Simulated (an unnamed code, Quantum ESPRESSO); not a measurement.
# Quantum ESPRESSO and the unnamed code on the carriers of CO2 (invented, CdI2 type), part 2 of 4

How far can the band-edge numbers of CO2 (invented, CdI2 type) be trusted? Compute them twice, with different programs.

Quantum ESPRESSO 7.5 and the unnamed code; DFT PBEsol, scalar-relativistic, plane waves, GBRV ultrasoft pseudopotentials (the session's first sound run).

So far. Step 2 (Ground state, Quantum ESPRESSO): At this level the gap is 4.79 eV on the k-mesh of the self-consistent run, which can miss the band edges.

## Step 3: Bands over the whole zone, Quantum ESPRESSO

A mesh of 18×18×8 points at fixed density shows where the extrema lie and feeds the interpolation.

nscf.in reads:

```
&CONTROL
  verbosity = 'high'
  calculation = 'nscf'
  prefix      = 'x'
  outdir      = './tmp'
  pseudo_dir  = './pseudo'
/
&SYSTEM
  nbnd = 17
  ibrav       = 0
  nat         = 3
  ntyp        = 2
  ecutwfc     = 45.0
  ecutrho     = 270.0
  occupations = 'fixed'
/
&ELECTRONS
  diago_full_acc = .true.
  diago_thr_init = 1.0d-9
  conv_thr         = 1.0d-12
  mixing_beta      = 0.7
  electron_maxstep = 100
/
ATOMIC_SPECIES
 C      12.0110  C.upf
 O      15.9990  O.upf
CELL_PARAMETERS angstrom
     2.348070461    0.000000000    0.000000000
    -1.174035231    2.033488669    0.000000000
     0.000000000    0.000000000    5.103641151
ATOMIC_POSITIONS crystal
 C      0.000000000   0.000000000   0.000000000
 O      0.333333333   0.666666667   0.171556534
 O      0.666666667   0.333333333   0.828443466
K_POINTS automatic
 18 18 8 0 0 0
```

The run is started by

```sh
> OMP_NUM_THREADS=1 mpirun -n 4 pw.x -nk 4 -in nscf.in > nscf.out
```

Output:

```text
[banner, memory and clock lines left out]
Program PWSCF v.7.5

     Atomic positions and unit cell read from directory:
     ./tmp/x.save/

     Message from routine setup:
     using ibrav=0 with symmetry is DISCOURAGED, use correct ibrav instead

     G-vector sticks info

     bravais-lattice index     =            0
     lattice parameter (alat)  =       4.4372  a.u.
     unit-cell volume          =     164.4484 (a.u.)^3
     number of atoms/cell      =            3
     number of atomic types    =            2
     number of electrons       =        16.00
     number of Kohn-Sham states=           17
     kinetic-energy cutoff     =      45.0000  Ry
     charge density cutoff     =     270.0000  Ry
     Exchange-correlation= SLA  PW   PSX  PSC
                           (   1   4  10   8   0   0   0)

     celldm(1)=   4.437210  celldm(2)=   0.000000  celldm(3)=   0.000000
     celldm(4)=   0.000000  celldm(5)=   0.000000  celldm(6)=   0.000000

     crystal axes: (cart. coord. in units of alat)
               a(1) = (   1.000000   0.000000   0.000000 )
               a(2) = (  -0.500000   0.866025   0.000000 )
               a(3) = (   0.000000   0.000000   2.173547 )

     reciprocal axes: (cart. coord. in units 2 pi/alat)
               b(1) = (  1.000000  0.577350 -0.000000 )
               b(2) = (  0.000000  1.154701  0.000000 )
               b(3) = (  0.000000 -0.000000  0.460077 )

     PseudoPot. # 1 for C  read from file:
     ./pseudo/C.upf
     Pseudo is Ultrasoft + core correction, Zval =  4.0
     Using radial grid of  721 points,  4 beta functions with:
                l(1) =   0
                l(2) =   0
                l(3) =   1
                l(4) =   1
     Q(r) pseudized with  8 coefficients,  rinner =    1.100   1.100   1.100

     PseudoPot. # 2 for O  read from file:
     ./pseudo/O.upf
     Pseudo is Ultrasoft + core correction, Zval =  6.0
     Using radial grid of  737 points,  5 beta functions with:
                l(1) =   0
                l(2) =   0
                l(3) =   1
                l(4) =   1
                l(5) =   2
     Q(r) pseudized with  8 coefficients,  rinner =    0.900   0.900   0.900
                                                       0.900   0.900

     atomic species   valence    mass     pseudopotential
     C                 4.00    12.01100     C ( 1.00)
     O                 6.00    15.99900     O ( 1.00)

     12 Sym. Ops., with inversion, found

   Cartesian axes

     site n.     atom                  positions (alat units)
         1        C      tau(   1) = (   0.0000000   0.0000000   0.0000000  )
         2        O      tau(   2) = (  -0.0000000   0.5773503   0.3728862  )
         3        O      tau(   3) = (   0.5000000   0.2886751   1.8006607  )

   Crystallographic axes

     site n.     atom                  positions (cryst. coord.)
         1        C      tau(   1) = (  0.0000000  0.0000000  0.0000000  )
         2        O      tau(   2) = (  0.3333333  0.6666667  0.1715565  )
         3        O      tau(   3) = (  0.6666667  0.3333333  0.8284435  )

     number of k points=   266
                       cart. coord. in units 2pi/alat
        k(    1) = (   0.0000000   0.0000000   0.0000000), wk =   0.0007716
        k(    2) = (   0.0000000   0.0000000   0.0575097), wk =   0.0015432
        k(    3) = (   0.0000000   0.0000000   0.1150194), wk =   0.0015432
        k(    4) = (   0.0000000   0.0000000   0.1725291), wk =   0.0015432
        k(    5) = (   0.0000000   0.0000000  -0.2300387), wk =   0.0007716
        k(    6) = (   0.0000000   0.0641500   0.0000000), wk =   0.0046296
        [...]

                       cryst. coord.
        k(    1) = (   0.0000000   0.0000000   0.0000000), wk =   0.0007716
        k(    2) = (   0.0000000   0.0000000   0.1250000), wk =   0.0015432
        k(    3) = (   0.0000000   0.0000000   0.2500000), wk =   0.0015432
        k(    4) = (   0.0000000   0.0000000   0.3750000), wk =   0.0015432
        k(    5) = (   0.0000000   0.0000000  -0.5000000), wk =   0.0007716
        k(    6) = (   0.0000000   0.0555556   0.0000000), wk =   0.0046296
        [...]

     Dense  grid:    12357 G-vectors     FFT dimensions: (  24,  24,  54)

     Smooth grid:     6761 G-vectors     FFT dimensions: (  20,  20,  45)

     Check: negative core charge=   -0.000004

     The potential is recalculated from file :
     ./tmp/x.save/charge-density

     Starting wfcs are   12 randomized atomic wfcs +    5 random wfcs

     Band Structure Calculation
     Davidson diagonalization with overlap

     Computing kpt #:     1  of    67 on this pool

     Computing kpt #:     2  of    67 on this pool

     Computing kpt #:     3  of    67 on this pool

     Computing kpt #:     4  of    67 on this pool

     Computing kpt #:     5  of    67 on this pool

     Computing kpt #:     6  of    67 on this pool

     Computing kpt #:     7  of    67 on this pool

     Computing kpt #:     8  of    67 on this pool

     Computing kpt #:     9  of    67 on this pool

     Computing kpt #:    10  of    67 on this pool

     Computing kpt #:    11  of    67 on this pool

     Computing kpt #:    12  of    67 on this pool

     Computing kpt #:    13  of    67 on this pool

     Computing kpt #:    14  of    67 on this pool

     Computing kpt #:    15  of    67 on this pool

     Computing kpt #:    16  of    67 on this pool

[...]
Computing kpt #:    60  of    67 on this pool

     Computing kpt #:    61  of    67 on this pool

     Computing kpt #:    62  of    67 on this pool

     Computing kpt #:    63  of    67 on this pool

     Computing kpt #:    64  of    67 on this pool

     Computing kpt #:    65  of    67 on this pool

     Computing kpt #:    66  of    67 on this pool

     Computing kpt #:    67  of    67 on this pool

     ethr =  1.00E-09,  avg # of iterations = 19.7

     End of band structure calculation

          k = 0.0000 0.0000 0.0000 (   825 PWs)   bands (ev):

   -19.9962 -14.4409  -2.2571   2.9669   2.9669   3.7465   4.1851   4.1851
    11.0403  11.0602  11.9187  11.9187  15.9627  25.7887  28.9552  30.2657
    30.7981

          k = 0.0000 0.0000 0.0575 (   843 PWs)   bands (ev):

   -19.9949 -14.4469  -2.2052   2.9666   2.9666   3.6419   4.1854   4.1854
    11.0343  11.1476  11.9177  11.9177  15.9363  25.7239  29.0467  30.3003
    30.7857

          k = 0.0000 0.0000 0.1150 (   855 PWs)   bands (ev):

   -19.9917 -14.4614  -2.0742   2.9663   2.9663   3.3894   4.1863   4.1863
    11.0330  11.3426  11.9159  11.9159  15.8701  25.5849  29.2216  30.4025
    30.7565

          k = 0.0000 0.0000 0.1725 (   842 PWs)   bands (ev):

   -19.9885 -14.4758  -1.9339   2.9661   2.9661   3.1349   4.1872   4.1872
    11.0331  11.5333  11.9143  11.9143  15.8002  25.4646  29.3409  30.5247
    30.7278

     [... levels at further points cut ...]
          k =-0.2778 0.5453-0.1725 (   831 PWs)   bands (ev):

   -14.0594 -13.0785  -7.3655  -3.2804  -2.4337  -1.4256   3.6696   4.2262
    11.6029  14.6070  15.2094  15.4656  22.3708  24.1545  24.8291  26.0581
    26.8288

     highest occupied, lowest unoccupied level (ev):     4.6551    9.4432

     XML data file, pseudopotentials, collected wavefunctions
```

Numbers from this step:

* gap on the band mesh: 4.788 eV

## Step 4: Effective masses, Quantum ESPRESSO

Central differences along 13 directions give the curvature at each extremum. Two step lengths are used, which the caption names.

bands.in, as its differences from nscf.in of step 3:

```diff
@@ -2,3 +2,3 @@
   verbosity = 'high'
-  calculation = 'nscf'
+  calculation = 'bands'
   prefix      = 'x'
@@ -34,3 +34,12 @@
  O      0.666666667   0.333333333   0.828443466
-K_POINTS automatic
- 18 18 8 0 0 0
+K_POINTS crystal
+ 159
+   0.000000000 -0.500000000  0.000000000 1
+   0.014948281 -0.507474141  0.000000000 1
+   0.000000000 -0.487054409  0.000000000 1
+   0.000000000 -0.500000000  0.032490789 1
+   0.010570031 -0.496131100  0.000000000 1
+   0.010570031 -0.514438931  0.000000000 1
+   0.010570031 -0.505285015  0.022974457 1
+   0.010570031 -0.505285015 -0.022974457 1
+      [... 151 more points cut here ...]
```

The run is started by

```sh
> OMP_NUM_THREADS=1 mpirun -n 4 pw.x -nk 4 -in bands.in > bands.out
```

Output:

```text
[banner, memory and clock lines left out]
Program PWSCF v.7.5

     Atomic positions and unit cell read from directory:
     ./tmp/x.save/

     Message from routine setup:
     using ibrav=0 with symmetry is DISCOURAGED, use correct ibrav instead

     G-vector sticks info

     bravais-lattice index     =            0
     lattice parameter (alat)  =       4.4372  a.u.
     unit-cell volume          =     164.4484 (a.u.)^3
     number of atoms/cell      =            3
     number of atomic types    =            2
     number of electrons       =        16.00
     number of Kohn-Sham states=           17
     kinetic-energy cutoff     =      45.0000  Ry
     charge density cutoff     =     270.0000  Ry
     Exchange-correlation= SLA  PW   PSX  PSC
                           (   1   4  10   8   0   0   0)

     celldm(1)=   4.437210  celldm(2)=   0.000000  celldm(3)=   0.000000
     celldm(4)=   0.000000  celldm(5)=   0.000000  celldm(6)=   0.000000

     crystal axes: (cart. coord. in units of alat)
               a(1) = (   1.000000   0.000000   0.000000 )
               a(2) = (  -0.500000   0.866025   0.000000 )
               a(3) = (   0.000000   0.000000   2.173547 )

     reciprocal axes: (cart. coord. in units 2 pi/alat)
               b(1) = (  1.000000  0.577350 -0.000000 )
               b(2) = (  0.000000  1.154701  0.000000 )
               b(3) = (  0.000000 -0.000000  0.460077 )

     PseudoPot. # 1 for C  read from file:
     ./pseudo/C.upf
     Pseudo is Ultrasoft + core correction, Zval =  4.0
     Using radial grid of  721 points,  4 beta functions with:
                l(1) =   0
                l(2) =   0
                l(3) =   1
                l(4) =   1
     Q(r) pseudized with  8 coefficients,  rinner =    1.100   1.100   1.100

     PseudoPot. # 2 for O  read from file:
     ./pseudo/O.upf
     Pseudo is Ultrasoft + core correction, Zval =  6.0
     Using radial grid of  737 points,  5 beta functions with:
                l(1) =   0
                l(2) =   0
                l(3) =   1
                l(4) =   1
                l(5) =   2
     Q(r) pseudized with  8 coefficients,  rinner =    0.900   0.900   0.900
                                                       0.900   0.900

     atomic species   valence    mass     pseudopotential
     C                 4.00    12.01100     C ( 1.00)
     O                 6.00    15.99900     O ( 1.00)

     12 Sym. Ops., with inversion, found

   Cartesian axes

     site n.     atom                  positions (alat units)
         1        C      tau(   1) = (   0.0000000   0.0000000   0.0000000  )
         2        O      tau(   2) = (  -0.0000000   0.5773503   0.3728862  )
         3        O      tau(   3) = (   0.5000000   0.2886751   1.8006607  )

   Crystallographic axes

     site n.     atom                  positions (cryst. coord.)
         1        C      tau(   1) = (  0.0000000  0.0000000  0.0000000  )
         2        O      tau(   2) = (  0.3333333  0.6666667  0.1715565  )
         3        O      tau(   3) = (  0.6666667  0.3333333  0.8284435  )

     number of k points=   159
                       cart. coord. in units 2pi/alat
        k(    1) = (   0.0000000  -0.5773503   0.0000000), wk =   0.0125786
        k(    2) = (   0.0149483  -0.5773503   0.0000000), wk =   0.0125786
        k(    3) = (   0.0000000  -0.5624020   0.0000000), wk =   0.0125786
        k(    4) = (   0.0000000  -0.5773503   0.0149483), wk =   0.0125786
        k(    5) = (   0.0105700  -0.5667802   0.0000000), wk =   0.0125786
        k(    6) = (   0.0105700  -0.5879203   0.0000000), wk =   0.0125786
        [...]

                       cryst. coord.
        k(    1) = (   0.0000000  -0.5000000   0.0000000), wk =   0.0125786
        k(    2) = (   0.0149483  -0.5074741   0.0000000), wk =   0.0125786
        k(    3) = (   0.0000000  -0.4870544   0.0000000), wk =   0.0125786
        k(    4) = (   0.0000000  -0.5000000   0.0324908), wk =   0.0125786
        k(    5) = (   0.0105700  -0.4961311   0.0000000), wk =   0.0125786
        k(    6) = (   0.0105700  -0.5144389   0.0000000), wk =   0.0125786
        [...]

     Dense  grid:    12357 G-vectors     FFT dimensions: (  24,  24,  54)

     Smooth grid:     6761 G-vectors     FFT dimensions: (  20,  20,  45)

     Check: negative core charge=   -0.000004

     The potential is recalculated from file :
     ./tmp/x.save/charge-density

     Starting wfcs are   12 randomized atomic wfcs +    5 random wfcs

     Band Structure Calculation
     Davidson diagonalization with overlap

     Computing kpt #:     1  of    40 on this pool

     Computing kpt #:     2  of    40 on this pool

     Computing kpt #:     3  of    40 on this pool

     Computing kpt #:     4  of    40 on this pool

     Computing kpt #:     5  of    40 on this pool

     Computing kpt #:     6  of    40 on this pool

     Computing kpt #:     7  of    40 on this pool

     Computing kpt #:     8  of    40 on this pool

     Computing kpt #:     9  of    40 on this pool

     Computing kpt #:    10  of    40 on this pool

     Computing kpt #:    11  of    40 on this pool

     Computing kpt #:    12  of    40 on this pool

     Computing kpt #:    13  of    40 on this pool

     Computing kpt #:    14  of    40 on this pool

     Computing kpt #:    15  of    40 on this pool

     Computing kpt #:    16  of    40 on this pool

[...]
Computing kpt #:    33  of    40 on this pool

     Computing kpt #:    34  of    40 on this pool

     Computing kpt #:    35  of    40 on this pool

     Computing kpt #:    36  of    40 on this pool

     Computing kpt #:    37  of    40 on this pool

     Computing kpt #:    38  of    40 on this pool

     Computing kpt #:    39  of    40 on this pool

     Computing kpt #:    40  of    40 on this pool

     ethr =  1.00E-09,  avg # of iterations = 24.3

     End of band structure calculation

          k = 0.0000-0.5774 0.0000 (   844 PWs)   bands (ev):

   -15.0851 -13.2830  -6.6024  -4.3926  -0.9304   1.3629   3.9892   4.2263
     9.4432  12.9341  14.6270  16.2370  20.3525  22.5450  23.3995  28.6632
    30.9550

          k = 0.0149-0.5774 0.0000 (   840 PWs)   bands (ev):

   -15.0814 -13.2813  -6.6036  -4.3883  -0.9481   1.3583   3.9943   4.2129
     9.4581  12.9506  14.6245  16.2358  20.3600  22.5473  23.4043  28.6624
    30.9533

          k = 0.0000-0.5624 0.0000 (   846 PWs)   bands (ev):

   -15.1137 -13.2642  -6.6015  -4.3725  -0.9264   1.3559   3.9917   4.2278
     9.4464  12.9362  14.6241  16.2338  20.3373  22.5216  23.4442  28.6490
    30.9683

          k = 0.0000-0.5774 0.0149 (   846 PWs)   bands (ev):

   -15.0851 -13.2831  -6.6027  -4.3929  -0.9304   1.3643   3.9891   4.2261
     9.4433  12.9354  14.6272  16.2312  20.3595  22.5343  23.4037  28.6552
    30.8293

     [... levels at further points cut ...]
          k = 0.2341 0.3583-0.0173 (   842 PWs)   bands (ev):

   -16.6316 -12.6033  -5.1956  -3.7305  -0.9269   0.8265   2.7522   4.6437
    11.3321  13.4795  14.5719  15.6022  19.2211  24.1367  25.1254  26.3885
    30.7354

     XML data file, pseudopotentials, collected wavefunctions
```

This step gave:

- gap: 4.781 eV
- least direct gap at the extrema: 5.217 eV

Principal masses from central differences at 0.008 and 0.03 1/Å; none where several bands meet, where no mass tensor could be fitted or where the gap at the point is too small for a parabola; 0.04 and 0.08 1/Å away from Γ, extrapolated to zero step, since the plane-wave count jumps with k. Band extrema:

```
      band           point      k1      k2       k3  valleys in the zone  degeneracy  E - E_VBM (eV)  direct gap there (eV)  m1 (m_e)  m2 (m_e)  m3 (m_e)  DOS mass of one valley (m_e)  conductivity mass (m_e)  non-parabolicity (1/eV)
conduction               M       0     0.5        0                    3           1           4.781                  5.217     0.408      1.87      56.1                           3.5                    0.999                        -
   valence  (0,0.19,-0.11)       0  0.1869  -0.1117                    6           1               0                  6.253         -         -         -                             -                        -                        -
   valence        Γ-K 0.65  0.2168  0.2168        0                    6           1         -0.0086                  6.735      1.54      2.11      4.59                          2.47                     2.24                        -
```

Cartesian directions of the cell. Directional masses, by row:

| band | point | branch from the edge | offset from the edge (eV) | m along 100 (m_e) | m along 010 (m_e) | m along 001 (m_e) | m along 110 (m_e) | m along 101 (m_e) | m along 011 (m_e) | m along 111 (m_e) |
| --- | --- | --- | --- | --- | --- | --- | --- | --- | --- | --- |
| conduction | M | 1 | 0 | 0.408 | 1.88 | 46.1 | 0.671 | 0.809 | 4.38 | 1.03 |
| valence | (0,0.19,-0.11) | 1 | 0 | 0.301 | 2.15 | - | 0.528 | 0.602 | 4.27 | 0.791 |
| valence | Γ-K 0.65 | 1 | 0 | 1.94 | 1.66 | 4.58 | 1.57 | 2.84 | 2.38 | 2.03 |

The refined gap is 4.781 eV, 8 meV under the value on the ground-state mesh, which misses an extremum.

(Part 2 of 4 ends here.)

[Launcher and loader lines and one remark on files are left out of these logs.]

[Logs are printed without paths, hosts, clocks, repeated set-up lines and the standing remarks that a program may print on its own settings, such as how far it seeks lower states.]

[Hosts, paths, dates, database ids (printed as entryN), source tags and the programs' standing remarks are cut or masked in the printed files.]
